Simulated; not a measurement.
# What ZnBr2 (model cell, started as fluorite) distorts into, part 3 of 4

Aim: this structure of ZnBr2 (model cell, started as fluorite) is to be tested for unstable modes, and one is followed downhill.

DFT PBE, scalar-relativistic, plane waves, PAW.

So far. Step 4 (The mode frozen in, largest atomic shift 0.6 Å): The run ends at a pressure of -0.39 GPa, with forces up to 0.31 eV/Å. Step 5 (Energy along the mode, all amplitudes (two of the runs …): The lowest of the steps tried is the last one, at 0.6 Å, 252 meV/atom below the parent; the bottom of the well need not coincide with a step.

The structure was built from a prototype and need not be the compound's stable phase.

## Step 6: Relaxation from the frozen mode (continued)

Relaxation path (22 of 31):

```
step  energy less that of the first step (eV)  largest force component (eV/Å)  pressure (GPa)  volume (Å³)
   1                                   0.0000                          0.3121           -0.39       154.40
   2                                  -0.4421                          0.2411           -0.49       155.84
   4                                  -0.9615                          0.0081            1.05       155.58
   5                                  -1.0844                          0.0248            0.49       159.46
   7                                  -1.1908                          0.0033           -0.13       161.98
   8                                  -1.1912                          0.0003            0.00       161.39
  10                                  -1.4437                          0.0027            1.02       163.57
  11                                  -1.5462                          0.0107            0.71       166.76
  12                                  -1.6394                          0.0003            0.62       168.94
  14                                  -1.7828                          0.0255            0.32       172.15
  15                                  -1.8140                          0.0056            0.07       174.20
  17                                  -1.8160                          0.0019            0.00       174.54
 18*                                  -1.8910                          0.0049            0.58       174.54
  20                                  -1.9738                          0.0228            0.36       181.34
  21                                  -1.9974                          0.0479            0.21       182.99
  22                                  -2.0131                          0.0368            0.09       187.34
  24                                  -2.0182                          0.0003            0.00       192.66
 25*                                  -2.0310                          0.0022            0.09       192.66
  27                                  -2.0384                          0.0075            0.06       200.78
  28                                  -2.0387                          0.0037            0.03       204.45
  30                                  -2.0384                          0.0000            0.00       205.81
 31*                                  -2.0413                          0.0007            0.00       205.81
```

Relaxation steps marked * repeat the geometry before them on a plane-wave basis chosen anew for their cell, so energy and pressure can jump there. Other such steps can lie between the rows shown.

Forces are held to the 16 operations that the run works with; a distortion that breaks them can't arise in this run.

```
     cell as run  before   after   change
           a (Å)   4.779   3.916  -18.1 %
           b (Å)   4.779   3.916  -18.1 %
           c (Å)   6.759  13.419  +98.5 %
volume (Å³/atom)   25.73   34.30  +33.3 %
```

The atoms that moved most (Å, as changes of fractional coordinates times the final cell):

```
atom      dx     dy     dz  length
 Br6  -0.684  0.000  0.000   0.684
 Br3   0.684  0.000  0.000   0.684
 Br4  -0.684  0.000  0.000   0.684
 Br5   0.684  0.000  0.000   0.684
```

Final coordinates:

```xyz
6
Lattice="0.0000 -2.7692 -2.7692 0.0000 2.7692 -2.7692 13.4194 0.0000 0.0000" Properties=species:S:1:pos:R:3 pbc="T T T"
Zn    6.7097    0.0000   -2.7692
Zn    0.0000    0.0000    0.0000
Br   11.9398    1.3846   -1.3846
Br    1.4796   -1.3846   -1.3846
Br    5.2301    1.3846   -1.3846
Br    8.1893   -1.3846   -1.3846
```

Numbers from this step:

- pressure: -0.003101 GPa
- gap on the k-mesh: 3.055 eV
- volume per atom: 34.30 Å³

The distorted start has space group P4_2/nmc; the relaxation ends in P4_2/nmc.

## Step 7: The new phase in its own primitive cell

The relaxed structure is symmetrised, reduced to its primitive cell and relaxed tightly, as its phonons need.

Contents of input.yaml:

```yaml
crystal:
  lattice:
    - [3.9162592004, 0.0, 0.0]
    - [0.0, 3.9162592004, 0.0]
    - [0.0, 0.0, 13.4194356963]
  atoms:
    - { symbol: Zn, position: [0.5, 0.5, 0.5] }
    - { symbol: Zn, position: [0.0, 0.0, 0.0] }
    - { symbol: Br, position: [0.0, 0.5, 0.889740833] }
    - { symbol: Br, position: [0.5, 0.0, 0.110259167] }
    - { symbol: Br, position: [0.0, 0.5, 0.389740833] }
    - { symbol: Br, position: [0.5, 0.0, 0.610259167] }
kpoints:
  mp_grid: { grid: [6, 6, 2] }
hamiltonian:
  xc: pbe
scf:
  occupations: { method: fixed }
output:
  forces: true
  stress: true
  eigenvalues: true
relax:
  adjacent_minimum: "off"
  f_tol: 0.001
  max_steps: 60
  cell: { stress_tol: 0.01 }
```

Launch:

```bash
> dft run input.yaml --threads 4 --pin off --max-ram 7168MiB --backend cpu --events-out ev --progress --plain --runs-dir out
```

Numbers of over 12 decimals in the logs are rounded to 6 here.

The program printed:

```text
[...]
Crystal: 6 atoms, lattice volume = 205.815 Å³
Basis set: ecut = 420 eV, 4069 PW (Γ), exchange–correlation on 54×54×180 points (8 copies of the dense FFT grid, shifted against one another)
Bands: 32, of which v1, the nominal top of the filled ones, is band 26 counted from 1 (25 counted from 0)
Symmetry: 16 space group operations
[...]
k-points: 20 of 72
[...]
cell:  # Å, volume = 205.8150 Å³
    - [3.9162592004, 0.0, 0.0]
    - [0.0, 3.9162592004, 0.0]
    - [0.0, 0.0, 13.4194356963]
  atoms:
    - { symbol: Zn, position: [0.5, 0.5, 0.5] }
    - { symbol: Zn, position: [0.0, 0.0, 0.0] }
    - { symbol: Br, position: [0.0, 0.5, 0.889741] }
    - { symbol: Br, position: [0.5, 0.0, 0.110259] }
    - { symbol: Br, position: [0.0, 0.5, 0.389740833] }
    - { symbol: Br, position: [0.5, 0.0, 0.610259167] }
[key lines of the parts left out:]
SCF converged after 6 iterations
Free energy (F): -17776.208006 eV
Fermi energy:    0.764086 eV
P = ⅓ Tr σ = 0.0003 GPa (0.003 kbar)
```

It took 5.2 s on 4 threads of Arm Neoverse V2, shared host; peak memory 0.55 GiB; 20 s of CPU time.

Little changed from the start: no atom moved by 0.005 Å and no cell edge by 0.1 %.

This step gave:

- pressure: 2.65e-4 GPa
- gap on the k-mesh: 3.054 eV
- direct gap on mesh: 3.078 eV

The largest force component left is 0.70 meV/Å and the pressure is 0.000 GPa, within the tolerances set. The cell now holds 34.30 Å³/atom.

## Step 8: Modes of the new phase, k-mesh 6×6×2, occupations fixed

A relaxed structure may still be a saddle point, so its zone-centre modes are computed. The response to a homogeneous field gives the Born charges and the dielectric tensor, and its change with displacement the Raman tensors.

input.yaml: that of step 7 with these lines changed.

```diff
@@ -19,9 +19,7 @@
 output:
-  forces: true
-  stress: true
   eigenvalues: true
-relax:
-  adjacent_minimum: "off"
-  f_tol: 0.001
-  max_steps: 60
-  cell: { stress_tol: 0.01 }
+phonons:
+  method: dfpt
+  dielectric: true
+  rigid_motions: translations
+  raman: true
```

The program printed:

```text
[...]
Crystal: 6 atoms, lattice volume = 205.815 Å³
Basis set: ecut = 420 eV, 4069 PW (Γ), exchange–correlation on 60×60×180 points (8 copies of the dense FFT grid, shifted against one another)
Bands: 32, of which v1, the nominal top of the filled ones, is band 26 counted from 1 (25 counted from 0)
Symmetry: 16 space group operations
k-points: 40 of 72 (irreducible under 1 space group operation, time reversal used)
[...]
SCF iter   1: F=—  HF=-17776.206729 eV  |F-HF|=—  |Δ(HF+E_count)|=         —  Δρ=6.21e-4  dr2=1.93e-3  ethr=1.77e-3  ⟨swp⟩=6.0  Hψ=5409  notcnv=0  defer=159
[...]
SCF iter   9: F=-17776.208006 eV  HF=-17776.208006 eV  |F-HF|=7.28e-12  |Δ(HF+E_count)|=  2.26e-10  Δρ=7.79e-8  dr2=2.51e-11  ethr=1.00e-12  ⟨swp⟩=15.3  Hψ=9783  notcnv=0
SCF 1 converged in 9 iterations: F = -17776.208006 eV  dr2 = 2.51e-11
[...]
DFPT response loops at Γ: preconditioner auto → none (the input reference at scf.mixing.eps_inf says where Resta's filter doesn't serve); β = 0.50; Broyden in place of MSR1
── the response to a field inside a basis, on 10×10×4 k-points: an SCF that follows is theirs, and a resumed run solves both again ──
Bands: 27, of which v1, the nominal top of the filled ones, is band 26 counted from 1 (25 counted from 0)
k-points: 30 of 400
[...]
Eigensolver: Dense (30 Hₖ)
SCF iter   1: F=—  HF=-17776.158766 eV  |F-HF|=—  |Δ(HF+E_count)|=         —  Δρ=1.91e-4  dr2=3.14e-5  ethr=1.00e-1
[...]
SCF iter   7: F=-17776.158798 eV  HF=-17776.158798 eV  |F-HF|=5.46e-11  |Δ(HF+E_count)|=  6.91e-10  Δρ=8.65e-8  dr2=2.03e-11  ethr=1.00e-12
SCF 1 converged in 7 iterations: F = -17776.158798 eV  dr2 = 2.03e-11
[...]
WARN: field response: ε∞ stands inside a basis, on 10×10×4 points; the force constants stand on the 6×6×2 k-mesh, whose period is 13.22 times the interband length at k = (0.0000, 0.0000, 0.0000), direct gap 3.078 eV, under 14: take them and everything formed from them as unconverged, and compare with a denser kpoints.mp_grid
SCF converged after 9 iterations
Free energy (F): -17776.208006 eV
[...]
Internal energy: -17776.208006 eV  (E = F + TS)
E sigma→0 (E₀):  -17776.208006 eV
Fermi energy:    0.764086 eV
[...]
--- Band table (eV; the first three rows and the last of 40) ---
  k-point 0: bands = [... 22 lower, 0.6695, 0.6695, 0.7406, 0.7406, 3.8182, 4.6028, 5.8950, 5.9135, ... 2 higher]
  k-point 1: bands = [... 22 lower, 0.6856, 0.6856, 0.7254, 0.7254, 4.1989, 4.1989, 5.9185, 5.9185, ... 2 higher]
  k-point 2: bands = [... 22 lower, 0.3399, 0.4022, 0.6900, 0.7517, 4.3731, 4.8891, 6.5733, 6.6424, ... 2 higher]
  k-point 39: bands = [... 22 lower, -0.7107, -0.7107, -0.2655, -0.2655, 5.7826, 5.7826, 6.7398, 6.7398, ... 2 higher]
--- Phonons (Γ-DFPT): 5 representative perturbations + reference, on 40 of 72 k-points (Σ response iterations 16) ---
  k mesh reduced under 1 symmetry operation, with k and −k counted as one. Each operation leaves every solved perturbation unchanged. A smaller set is not considered because the run solves the response to a homogeneous field
  ASR residual: 7.844e-5 → 0.000e0 eV/Å²; symmetrization residual: 1.375e-5 eV/Å²
  ASR residual per site (eV/Å²): 2.15e-5 2.15e-5 7.84e-5 7.84e-5 7.84e-5 7.84e-5
  Γ frequencies (cm⁻¹): 0.00 0.00 0.00 6.01 6.01 11.80 57.25 57.25 57.61 57.61 143.48 143.97 168.92 168.92 169.30 169.30 226.37 238.13
  ε∞ (high-frequency dielectric tensor):
        3.340065     0.000000     0.000000
        0.000000     3.340065     0.000000
        0.000000     0.000000     2.691489
  ε⁰ (static dielectric tensor: ions relaxed, cell fixed):
        6.683443    -0.000000    -0.000000
       -0.000000     6.683443     0.000000
       -0.000000     0.000000     2.980051
  ε⁰ − ε∞ (ionic part):
        3.343378    -0.000000    -0.000000
       -0.000000     3.343378     0.000000
       -0.000000     0.000000     0.288562
  softest optical mode at Γ: 6.01 cm⁻¹; the repairs (sum rule, projections) moved no ω² at Γ by more than (1.14 cm⁻¹)²
  Born effective charges Z* (e; rows j = field, columns β = displacement):
    site 0:
         2.26310    0.00000    0.00000
         0.00000    2.26310    0.00000
         0.00000   -0.00000    1.19783
    site 1:
         2.26310    0.00000   -0.00000
         0.00000    2.26310   -0.00000
         0.00000    0.00000    1.19783
    site 2:
        -0.48411   -0.00000   -0.00000
        -0.00000   -1.77898    0.00000
         0.00000    0.00000   -0.59891
    site 3:
        -1.77898    0.00000    0.00000
         0.00000   -0.48411    0.00000
        -0.00000    0.00000   -0.59891
    site 4:
        -1.77898    0.00000    0.00000
         0.00000   -0.48411    0.00000
         0.00000   -0.00000   -0.59891
    site 5:
        -0.48411   -0.00000   -0.00000
        -0.00000   -1.77898    0.00000
         0.00000    0.00000   -0.59891
  Z* charge neutrality: 1.196e-2 e pre-enforcement
  solved inside a basis spanned on kpoints, on 10×10×4 k-points: ε∞ is read to err by 1.4e-2, Z* by 1.5e-2 e (field_mesh: kpoints solves on kpoints); Z* is corrected for what the basis lacks
  Raman tensors (in the event stream and the table raman_tensors.tsv): an entry may err by 1.7e-1 Å², one of the second-order susceptibility by 3.3e-19 pm/V (basis, points and sum rule); their sum over the sites missed zero by 4.441e-16 Å² ahead of its enforcement
  optical modes at Γ without the LO–TO term, one row a degenerate level:
      ω (cm⁻¹)  modes    IR ((D/Å)²/amu)  static Raman (Å⁴/amu)  depolarisation
          6.01      2             0.0000                 0.0000               —
         11.80      1             0.0000                 0.0008           0.750
         57.25      2             0.9418                 0.0000               —
         57.61      2             0.0000                 4.3052           0.750
        143.48      1             0.0000                 0.0000               —
        143.97      1             0.0000                62.2035           0.038
        168.92      2            10.2131                 0.0000               —
        169.30      2             0.0000                 0.1976           0.750
        226.37      1             1.4269                 0.0000               —
        238.13      1             0.0000                 0.2403           0.750
  optical modes at Γ + LO–TO along q̂ = [1.0000, 0.0000, 0.0000]:
      ω (cm⁻¹)  modes    IR ((D/Å)²/amu)  static Raman (Å⁴/amu)  depolarisation
          6.01      2             0.0000                 0.0000               —
         11.80      1             0.0000                 0.0008           0.750
         57.25      1             0.4709                 0.0000               —
         57.61      2             0.0000                 4.3052           0.750
         64.52      1             0.1705                 0.0000               —
        143.48      1             0.0000                 0.0000               —
        143.97      1             0.0000                62.2035           0.038
        168.92      1             5.1065                 0.0000               —
        169.30      2             0.0000                 0.1976           0.750
        212.02      1             5.4069                 0.0000               —
        226.37      1             1.4269                 0.0000               —
        238.13      1             0.0000                 0.2403           0.750
  optical modes at Γ + LO–TO along q̂ = [0.0000, 1.0000, 0.0000]:
      ω (cm⁻¹)  modes    IR ((D/Å)²/amu)  static Raman (Å⁴/amu)  depolarisation
          6.01      2             0.0000                 0.0000               —
         11.80      1             0.0000                 0.0008           0.750
         57.25      1             0.4709                 0.0000               —
         57.61      2             0.0000                 4.3052           0.750
         64.52      1             0.1705                 0.0000               —
        143.48      1             0.0000                 0.0000               —
        143.97      1             0.0000                62.2035           0.038
        168.92      1             5.1065                 0.0000               —
        169.30      2             0.0000                 0.1976           0.750
        212.02      1             5.4069                 0.0000               —
        226.37      1             1.4269                 0.0000               —
        238.13      1             0.0000                 0.2403           0.750
  optical modes at Γ + LO–TO along q̂ = [0.0000, 0.0000, 1.0000]:
      ω (cm⁻¹)  modes    IR ((D/Å)²/amu)  static Raman (Å⁴/amu)  depolarisation
          6.01      2             0.0000                 0.0000               —
         11.80      1             0.0000                 0.0008           0.750
         57.25      2             0.9418                 0.0000               —
         57.61      2             0.0000                 4.3052           0.750
        143.48      1             0.0000                 0.0000               —
        143.97      1             0.0000                62.2035           0.038
        168.92      2            10.2131                 0.0000               —
        169.30      2             0.0000                 0.1976           0.750
        238.13      1             0.0000                 0.2403           0.750
        238.19      1             1.4269                 0.0000               —
```

Run time: 6.3 min. Hardware: 4 threads; peak memory 1.8 GiB; 23 min of CPU time.

Numbers from this step:

```
sum-rule residual before enforcement                    : 7.84e-5 eV/Å²
miss of the charge sum rule                             : 0.01196 e
estimated error of the dielectric tensor                : 0.01358
estimated error of the Born charges                     : 0.01546 e
point group                                             : 4/mmm
highest optical mode at the zone centre (no LO-TO term) : 238.1 cm⁻¹
lowest optical zone-centre mode                         : 6.01 cm⁻¹
mean high-frequency dielectric constant                 : 3.124
largest Born charge (third of the trace)                : 1.908 e
mean static dielectric constant                         : 5.449
top of the zone-centre spectrum with the field          : 238.2 cm⁻¹
```

[end of part 3 of 4]

[Logs are printed without paths, hosts, clocks, repeated set-up lines and the standing remarks that a program may print on its own settings, such as how far it seeks lower states.]

[Hosts, paths, dates, database ids (printed as entryN), source tags and the programs' standing remarks are cut or masked in the printed files.]
